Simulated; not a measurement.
# Dielectric response of LiBr (001) films, part 3 of 5

Wanted: ε of rocksalt LiBr (001) by finite fields on slabs, and the band edges against the vacuum where run.

Plane-wave DFT, PBE, built-in PAW (set soft_1); PAW set soft_1 (the session's first sound run).

So far, gap on the k-mesh (eV): step 2 (relaxation, 6 atoms, units 3) 4.82; step 4 (applied field, field 0.05 V/Å) 4.78; step 5 (applied field, field -0.05 V/Å) 4.78; step 7 (field 0.05 V/Å, other threshold, other force threshold) 4.82; step 8 (field -0.05 V/Å, other threshold, other force threshold) 4.82.

## (9) Response with the atoms relaxed, 6 atoms, units 3

This step: plane-wave DFT, PBE, built-in PAW (set soft_1); response to a field along the normal, atoms relaxed; PAW set soft_1.

The two relaxed runs give the static response.

Numbers from this step:

```
equivalent conductor thickness p/(ε₀AE) : 8.183 Å
distance between the outer atoms        : 5.623 Å
```

Local field over the applied field, running mean. From the potentials at -0.05 and 0.05 V/Å; running mean over 2.75 Å, taken twice. Local field over applied field against z:

| z (Å) | local field over applied field |
| --- | --- |
| 3.97 | 0.998 |
| 4.41 | 0.994 |
| 4.85 | 0.981 |
| 5.29 | 0.941 |
| 5.58 | 0.878 |
| 6.02 | 0.773 |
| 6.46 | 0.711 |
| 6.90 | 0.668 |
| 7.34 | 0.579 |
| 7.78 | 0.470 |
| 8.22 | 0.422 |
| 8.67 | 0.449 |
| 8.96 | 0.413 |
| 9.40 | 0.251 |
| 9.84 | 0.0908 |
| 10.28 | 0.0321 |
| 10.72 | -0.00765 |
| 11.16 | -0.112 |
| 11.60 | -0.243 |
| 11.90 | -0.243 |
| 12.34 | -0.112 |
| 12.78 | -0.00680 |
| 13.22 | 0.0333 |
| 13.66 | 0.0925 |
| 14.10 | 0.254 |
| 14.54 | 0.416 |
| 14.83 | 0.451 |
| 15.28 | 0.423 |
| 15.72 | 0.471 |
| 16.16 | 0.579 |
| 16.60 | 0.667 |
| 17.04 | 0.711 |
| 17.48 | 0.772 |
| 17.92 | 0.878 |
| 18.21 | 0.941 |
| 18.65 | 0.981 |
| 19.09 | 0.994 |
| 19.53 | 0.998 |

The induced dipole is that of a conductor 8.18 Å thick.

## (10) Relaxation, 10 atoms, units 5

This step: plane-wave DFT, PBE, built-in PAW (set soft_1); PAW set soft_1.

System of this step: LiBr (001), 5 units. The cell holds 10 atoms: 5 Li and 5 Br. Cell: a = 3.889 Å, b = 3.889 Å, c = 29.000 Å, α = 90.0°, β = 90.0°, γ = 90.0°. It derives from LiBr (rocksalt LiBr). Vacuum lies along c.

The next thickness, treated alike, so that differences show the interior and the faces cancel.

Contents of input.yaml:

```yaml
crystal:
  lattice:
    - [3.8890873, 0.0, 0.0]
    - [0.0, 3.8890873, 0.0]
    - [0.0, 0.0, 29.0]
  atoms:
    - { symbol: Li, position: [0.5, 0.5, 0.3103448276] }
    - { symbol: Br, position: [0.0, 0.0, 0.3103448276] }
    - { symbol: Li, position: [0.0, 0.0, 0.4051724138] }
    - { symbol: Br, position: [0.5, 0.5, 0.4051724138] }
    - { symbol: Li, position: [0.5, 0.5, 0.5] }
    - { symbol: Br, position: [0.0, 0.0, 0.5] }
    - { symbol: Li, position: [0.0, 0.0, 0.5948275862] }
    - { symbol: Br, position: [0.5, 0.5, 0.5948275862] }
    - { symbol: Li, position: [0.5, 0.5, 0.6896551724] }
    - { symbol: Br, position: [0.0, 0.0, 0.6896551724] }
kpoints:
  mp_grid: { grid: [8, 8, 1] }
hamiltonian:
  xc: pbe
  pseudopotentials: { kind: paw, paw: { folder: soft_1 } }
scf:
  occupations: { method: fixed }
  convergence: { dr2_threshold: 1.0e-09 }
efield:
  axis: 3
  dipole_correction: true
  ramp_position: 0.97
  ramp_width: 0.06
relax:
  f_tol: 0.003
  max_steps: 100
output:
  write_potential: true
  write_density: true
  volumetric_format: npy
```

On the command line:

```bash
$ dft run input.yaml --threads 4 --pin off --max-ram 8192MiB --backend cpu --events-out ev --progress --plain --runs-dir out
```

Numbers of over 12 decimals in the logs are rounded to 6 here.

Output:

```text
[...]
Crystal: 10 atoms, lattice volume = 438.625 Å³
Basis set: ecut = 420 eV, 8681 PW (Γ), exchange–correlation on 54×54×400 points (8 copies of the dense FFT grid, shifted against one another)
Bands: 35, of which v1, the nominal top of the filled ones, is band 25 counted from 1 (24 counted from 0)
Symmetry: 8 space group operations
k-points: 15 of 64
[...]
- { symbol: Br, position: [0, 0.0, 0.307419] }
    - { symbol: Li, position: [0, 0.0, 0.401745] }
    - { symbol: Br, position: [0.5, 0.5, 0.405188] }
    - { symbol: Li, position: [0.5, 0.5, 0.500000] }
    - { symbol: Br, position: [0, 0.0, 0.500000] }
    - { symbol: Li, position: [0, 0.0, 0.598255] }
    - { symbol: Br, position: [0.5, 0.5, 0.594812] }
    - { symbol: Li, position: [0.5, 0.5, 0.684351] }
    - { symbol: Br, position: [0, 0.0, 0.692581] }
[key lines of the parts left out:]
SCF converged after 6 iterations
Free energy (F): -14954.689097 eV
Fermi energy:    -2.524280 eV
Dipole field:    D = 0.000000 V/Å  (p = 0.000001 e·Å, saw-weighted, corrected)
Work function:   Φ+ = 6.6356 eV   Φ− = 6.6356 eV
```

Elapsed: 26 s, on 4 threads of Arm Neoverse V1, shared host; peak memory 0.74 GiB.

Relaxation path:

| step | energy less that of the first step (eV) | largest force component (eV/Å) |
| --- | --- | --- |
| 1 | 0.0000 | 0.2869 |
| 2 | -0.0318 | 0.2645 |
| 3 | -0.0703 | 0.0301 |
| 4 | -0.0713 | 0.0094 |
| 5 | -0.0714 | 0.0008 |

Forces are held to the 8 operations that the run works with; a distortion that breaks them can't arise in this run.

The atoms that moved most (Å):

| atom | dx | dy | dz | length |
| --- | --- | --- | --- | --- |
| Li1 | 0.000 | 0.000 | 0.154 | 0.154 |
| Li9 | 0.000 | 0.000 | -0.154 | 0.154 |
| Li7 | 0.000 | 0.000 | 0.099 | 0.099 |
| Li3 | 0.000 | 0.000 | -0.099 | 0.099 |
| Br2 | 0.000 | 0.000 | -0.085 | 0.085 |
| Br10 | 0.000 | 0.000 | 0.085 | 0.085 |

The relaxation took 5 steps and lowered the energy by 0.071 eV; the largest force on the free atoms ends at 8.1e-4 eV/Å.

The gap is 4.87 eV, with the valence edge 6.64 eV and the conduction edge 1.76 eV under the upper vacuum level.

## (11) Single point on the relaxed film, 10 atoms, units 5

The next thickness, treated alike, so that differences show the interior and the faces cancel.

input.yaml, the sections that differ from step 10:

```yaml
crystal:
  lattice:
    - [3.8890873, 0.0, 0.0]
    - [0.0, 3.8890873, 0.0]
    - [0.0, 0.0, 29.0]
  atoms:
    - { symbol: Li, position: [0.5, 0.5, 0.3156493329] }
    - { symbol: Br, position: [0.0, 0.0, 0.3074193443] }
    - { symbol: Li, position: [0.0, 0.0, 0.4017445246] }
    - { symbol: Br, position: [0.5, 0.5, 0.4051883259] }
    - { symbol: Li, position: [0.5, 0.5, 0.5000000026] }
    - { symbol: Br, position: [0.0, 0.0, 0.4999999985] }
    - { symbol: Li, position: [0.0, 0.0, 0.5982554816] }
    - { symbol: Br, position: [0.5, 0.5, 0.5948116693] }
    - { symbol: Li, position: [0.5, 0.5, 0.6843506679] }
    - { symbol: Br, position: [0.0, 0.0, 0.6925806524] }
output:
  eigenvalues: true
  write_potential: true
  write_density: true
  volumetric_format: npy
  elf: true
# kpoints, hamiltonian, scf, efield: as in step 10
# relax: removed
```

Output:

```text
[...]
Crystal: 10 atoms, lattice volume = 438.625 Å³
Basis set: ecut = 420 eV, 8681 PW (Γ)
Bands: 35, of which v1, the nominal top of the filled ones, is band 25 counted from 1 (24 counted from 0)
Symmetry: 8 space group operations
k-points: 15 of 64
[...]
k-point 1: bands = [... 21 lower, -2.7320, -2.6865, -2.6036, -2.5445, 2.6817, 2.8147, 3.4647, 4.0781, ... 6 higher]
  k-point 2: bands = [... 21 lower, -2.7662, -2.7479, -2.6148, -2.5243, 3.2306, 3.2740, 3.5317, 3.9614, ... 6 higher]
  k-point 14: bands = [... 21 lower, -3.7732, -3.4763, -3.0974, -3.0973, 3.7994, 3.9206, 3.9662, 4.5614, ... 6 higher]
[key lines of the parts left out:]
SCF converged after 10 iterations
Free energy (F): -14954.689128 eV
Fermi energy:    -2.524338 eV
Dipole field:    D = 0.000000 V/Å  (p = 0.000001 e·Å, saw-weighted, corrected)
Work function:   Φ+ = 6.6357 eV   Φ− = 6.6357 eV
```

It took 9.8 s on 4 threads; peak memory 0.78 GiB; 38 s of CPU time.

The gap is 4.87 eV, with the valence edge 6.64 eV and the conduction edge 1.76 eV under the upper vacuum level.

## (12) Single point, 10 atoms, units 5, field 0.05 V/Å

Edit input.yaml of step 11 so:

```diff
@@ -23,3 +23,3 @@
   occupations: { method: fixed }
-  convergence: { dr2_threshold: 1.0e-09 }
+  convergence: { dr2_threshold: 1.0e-10 }
 efield:
@@ -29,4 +29,4 @@
   ramp_width: 0.06
+  amplitude: 0.05
 output:
-  eigenvalues: true
   write_potential: true
@@ -34,2 +34 @@
   volumetric_format: npy
-  elf: true
```

Output:

```text
[...]
Crystal: 10 atoms, lattice volume = 438.625 Å³
Basis set: ecut = 420 eV, 8681 PW (Γ)
Bands: 35, of which v1, the nominal top of the filled ones, is band 25 counted from 1 (24 counted from 0)
Symmetry: 8 space group operations
k-points: 15 of 64
[...]
k-point 0: bands = [... 21 lower, -2.7215, -2.6715, -2.5430, -2.5430, 2.3201, 2.6272, 3.3878, 3.8766, ... 6 higher]
  k-point 1: bands = [... 21 lower, -2.7291, -2.6914, -2.5957, -2.5266, 2.6302, 2.8582, 3.4628, 4.0481, ... 6 higher]
  k-point 2: bands = [... 21 lower, -2.7810, -2.7229, -2.6273, -2.4960, 3.1402, 3.3591, 3.5297, 3.9611, ... 6 higher]
  k-point 14: bands = [... 21 lower, -3.7434, -3.4764, -3.1792, -3.0158, 3.7709, 3.9189, 3.9902, 4.5646, ... 6 higher]
[key lines of the parts left out:]
SCF converged after 10 iterations
Free energy (F): -14954.690181 eV
Fermi energy:    -2.460604 eV
Dipole field:    D = 0.017378 V/Å  (p = 0.042124 e·Å, saw-weighted, corrected)
```

Elapsed: 9.6 s, on 4 threads; peak memory 0.76 GiB.

The dipole is 0.0421 e·Å, and the gap on the mesh 4.781 eV.

## (13) Atoms held, 10 atoms, units 5, field -0.05 V/Å

Edit input.yaml of step 12 so:

```diff
@@ -29,3 +29,3 @@
   ramp_width: 0.06
-  amplitude: 0.05
+  amplitude: -0.05
 output:
```

Output:

```text
[...]
Crystal: 10 atoms, lattice volume = 438.625 Å³
Basis set: ecut = 420 eV, 8681 PW (Γ)
Bands: 35, of which v1, the nominal top of the filled ones, is band 25 counted from 1 (24 counted from 0)
Symmetry: 8 space group operations
k-points: 15 of 64
[...]
k-point 0: bands = [... 21 lower, -2.7215, -2.6715, -2.5430, -2.5430, 2.3201, 2.6272, 3.3878, 3.8766, ... 6 higher]
  k-point 1: bands = [... 21 lower, -2.7291, -2.6914, -2.5957, -2.5266, 2.6302, 2.8582, 3.4628, 4.0481, ... 6 higher]
  k-point 2: bands = [... 21 lower, -2.7810, -2.7229, -2.6273, -2.4960, 3.1402, 3.3591, 3.5297, 3.9611, ... 6 higher]
  k-point 14: bands = [... 21 lower, -3.7434, -3.4764, -3.1792, -3.0157, 3.7709, 3.9189, 3.9902, 4.5646, ... 6 higher]
[key lines of the parts left out:]
SCF converged after 10 iterations
Free energy (F): -14954.690181 eV
Fermi energy:    -2.460600 eV
Dipole field:    D = -0.017378 V/Å  (p = -0.042124 e·Å, saw-weighted, corrected)
```

It took 9.3 s on 4 threads; peak memory 0.76 GiB.

The dipole is -0.0421 e·Å, and the gap on the mesh 4.781 eV.

## (14) Response with the atoms held, 10 atoms, units 5

This step: plane-wave DFT, PBE, built-in PAW (set soft_1); response to a field along the normal, atoms held; PAW set soft_1.

Local field over the applied field, running mean. From the potentials at -0.05 and 0.05 V/Å; running mean over 2.75 Å, taken twice. The local field over applied field by z:

| z (Å) | local field over applied field |
| --- | --- |
| 4.5 | 0.994 |
| 5.0 | 0.984 |
| 5.5 | 0.959 |
| 6.0 | 0.912 |
| 6.5 | 0.838 |
| 7.0 | 0.741 |
| 7.5 | 0.628 |
| 8.0 | 0.515 |
| 8.5 | 0.420 |
| 9.0 | 0.350 |
| 9.5 | 0.308 |
| 10.0 | 0.290 |
| 10.5 | 0.288 |
| 11.0 | 0.290 |
| 11.5 | 0.293 |
| 12.0 | 0.295 |
| 12.5 | 0.295 |
| 13.0 | 0.294 |
| 13.5 | 0.293 |
| 14.0 | 0.292 |
| 14.5 | 0.292 |
| 15.0 | 0.292 |
| 15.5 | 0.293 |
| 16.0 | 0.294 |
| 16.5 | 0.295 |
| 17.0 | 0.295 |
| 17.5 | 0.293 |
| 18.0 | 0.290 |
| 18.5 | 0.288 |
| 19.0 | 0.290 |
| 19.5 | 0.308 |
| 20.0 | 0.350 |
| 20.5 | 0.420 |
| 21.0 | 0.515 |
| 21.5 | 0.628 |
| 22.0 | 0.741 |
| 22.5 | 0.838 |
| 23.0 | 0.912 |
| 23.5 | 0.959 |
| 24.0 | 0.984 |
| 24.5 | 0.994 |

The induced dipole is that of a conductor 10.08 Å thick.

## (15) Relaxing in the field, 10 atoms, units 5, field 0.05 V/Å

This step: plane-wave DFT, PBE, built-in PAW (set soft_1); PAW set soft_1.

The same pair of relaxations in the field for this thickness.

Edit input.yaml of step 13 so:

```diff
@@ -29,3 +29,6 @@
   ramp_width: 0.06
-  amplitude: -0.05
+  amplitude: 0.05
+relax:
+  f_tol: 0.0006
+  max_steps: 70
 output:
```

Output:

```text
[...]
Crystal: 10 atoms, lattice volume = 438.625 Å³
Basis set: ecut = 420 eV, 8681 PW (Γ), exchange–correlation on 54×54×400 points (8 copies of the dense FFT grid, shifted against one another)
Bands: 35, of which v1, the nominal top of the filled ones, is band 25 counted from 1 (24 counted from 0)
Symmetry: 8 space group operations
k-points: 15 of 64
[...]
- { symbol: Br, position: [0, 0.0, 0.307189] }
    - { symbol: Li, position: [0, 0.0, 0.401859] }
    - { symbol: Br, position: [0.5, 0.5, 0.405052] }
    - { symbol: Li, position: [0.5, 0.5, 0.500111] }
    - { symbol: Br, position: [0, 0.0, 0.499839] }
    - { symbol: Li, position: [0, 0.0, 0.598511] }
    - { symbol: Br, position: [0.5, 0.5, 0.594774] }
    - { symbol: Li, position: [0.5, 0.5, 0.684498] }
    - { symbol: Br, position: [0, 0.0, 0.692487] }
[key lines of the parts left out:]
SCF converged after 5 iterations
Free energy (F): -14954.690484 eV
Fermi energy:    -2.523571 eV
Dipole field:    D = 0.022840 V/Å  (p = 0.055364 e·Å, saw-weighted, corrected)
```

It took 32 s on 4 threads; peak memory 0.72 GiB.

Step by step:

| step | energy less that of the first step (eV) | largest force component (eV/Å) |
| --- | --- | --- |
| 1 | 0.0000 | 0.0190 |
| 2 | 0.0001 | 0.0315 |
| 3 | -0.0003 | 0.0022 |
| 4 | -0.0003 | 0.0022 |
| 5 | -0.0003 | 0.0016 |
| 6 | -0.0003 | 0.0013 |
| 7 | -0.0003 | 0.0004 |

Relaxation steps 2, 6 were tried and not accepted.

Forces are held to the 8 operations that the run works with; a distortion that breaks them can't arise in this run.

The relaxed structure:

```cif
data_structure
_symmetry_space_group_name_H-M 'P 1'
_symmetry_Int_Tables_number 1
_cell_length_a 3.8891
_cell_length_b 3.8891
_cell_length_c 29.0000
_cell_angle_alpha 90.000
_cell_angle_beta 90.000
_cell_angle_gamma 90.000
_cell_volume 438.63
loop_
_atom_site_label
_atom_site_type_symbol
_atom_site_fract_x
_atom_site_fract_y
_atom_site_fract_z
_atom_site_occupancy
Li1 Li 0.50000 0.50000 0.31568 1
Br2 Br 0.00000 0.00000 0.30719 1
Li3 Li 0.00000 0.00000 0.40186 1
Br4 Br 0.50000 0.50000 0.40505 1
Li5 Li 0.50000 0.50000 0.50011 1
Br6 Br 0.00000 0.00000 0.49984 1
Li7 Li 0.00000 0.00000 0.59851 1
Br8 Br 0.50000 0.50000 0.59477 1
Li9 Li 0.50000 0.50000 0.68450 1
Br10 Br 0.00000 0.00000 0.69249 1
```

The relaxation took 7 steps and lowered the energy by 3.3e-4 eV; the largest force on the free atoms ends at 4.2e-4 eV/Å.

The dipole is 0.0554 e·Å, and the gap on the mesh 4.867 eV.

## (16) Field on, atoms free, 10 atoms, units 5, field -0.05 V/Å

The opposite sign, again from the field-free geometry; the difference of the two cancels what relaxes without a field.

Edit input.yaml of step 15 so:

```diff
@@ -29,3 +29,3 @@
   ramp_width: 0.06
-  amplitude: 0.05
+  amplitude: -0.05
 relax:
```

Output:

```text
[...]
Crystal: 10 atoms, lattice volume = 438.625 Å³
Basis set: ecut = 420 eV, 8681 PW (Γ), exchange–correlation on 54×54×400 points (8 copies of the dense FFT grid, shifted against one another)
Bands: 35, of which v1, the nominal top of the filled ones, is band 25 counted from 1 (24 counted from 0)
Symmetry: 8 space group operations
k-points: 15 of 64
[...]
- { symbol: Br, position: [0, 0.0, 0.307513] }
    - { symbol: Li, position: [0, 0.0, 0.401489] }
    - { symbol: Br, position: [0.5, 0.5, 0.405226] }
    - { symbol: Li, position: [0.5, 0.5, 0.499889] }
    - { symbol: Br, position: [0, 0.0, 0.500161] }
    - { symbol: Li, position: [0, 0.0, 0.598141] }
    - { symbol: Br, position: [0.5, 0.5, 0.594948] }
    - { symbol: Li, position: [0.5, 0.5, 0.684320] }
    - { symbol: Br, position: [0, 0.0, 0.692811] }
[key lines of the parts left out:]
SCF converged after 5 iterations
Free energy (F): -14954.690484 eV
Fermi energy:    -2.523571 eV
Dipole field:    D = -0.022840 V/Å  (p = -0.055363 e·Å, saw-weighted, corrected)
```

The job ended after 32 s (4 threads; peak memory 0.73 GiB; 2.1 min of CPU time).

Relaxation path:

(Unchanged from step 15.)

Relaxation steps 2, 6 were tried and not accepted.

Forces are held to the 8 operations that the run works with; a distortion that breaks them can't arise in this run.

The relaxation took 7 steps and lowered the energy by 3.3e-4 eV; the largest force on the free atoms ends at 4.2e-4 eV/Å.

The dipole is -0.0554 e·Å, and the gap on the mesh 4.867 eV.

## (17) Response with the atoms relaxed, 10 atoms, units 5

This step: plane-wave DFT, PBE, built-in PAW (set soft_1); response to a field along the normal, atoms relaxed; PAW set soft_1.

Local field over the applied field, running mean. From the potentials at -0.05 and 0.05 V/Å; running mean over 2.75 Å, taken twice. The local field over applied field by z:

z (Å), local field over applied field and a bar from the least value:
```
      4.5      0.992 ##############################
      5.0      0.972 #############################
      5.5      0.902 ############################
      6.0      0.794 #########################
      6.5      0.729 #######################
      7.0      0.667 #####################
      7.5      0.550 ##################
      8.0      0.442 ###############
      8.5      0.424 ###############
      9.0      0.345 ############
      9.5      0.167 ########
     10.0      0.065 #####
     10.5      0.028 ####
     11.0     -0.033 ##
     11.5     -0.117 
     12.0     -0.067 #
     12.5      0.024 ####
     13.0      0.053 #####
     13.5      0.074 #####
     14.0      0.146 #######
     14.5      0.203 #########
     15.0      0.146 #######
     15.5      0.074 #####
     16.0      0.053 #####
     16.5      0.024 ####
     17.0     -0.067 #
     17.5     -0.117 
     18.0     -0.033 ##
     18.5      0.028 ####
     19.0      0.065 #####
     19.5      0.167 ########
     20.0      0.345 ############
     20.5      0.424 ###############
     21.0      0.442 ###############
     21.5      0.550 ##################
     22.0      0.667 #####################
     22.5      0.729 #######################
     23.0      0.794 #########################
     23.5      0.902 ############################
     24.0      0.972 #############################
     24.5      0.992 ##############################
```

The induced dipole is that of a conductor 13.25 Å thick.

[end of part 3 of 5]

[Logs are printed without paths, hosts, clocks, repeated set-up lines and the standing remarks that a program may print on its own settings, such as how far it seeks lower states.]

[Hosts, paths, dates, database ids (printed as entryN), source tags and the programs' standing remarks are cut or masked in the printed files.]

[Maps of the electrostatic potential energy from the program leave out the sawtooth potential of an applied field or a dipole correction, so their vacuum need not be flat; planar profiles and work functions include it.]
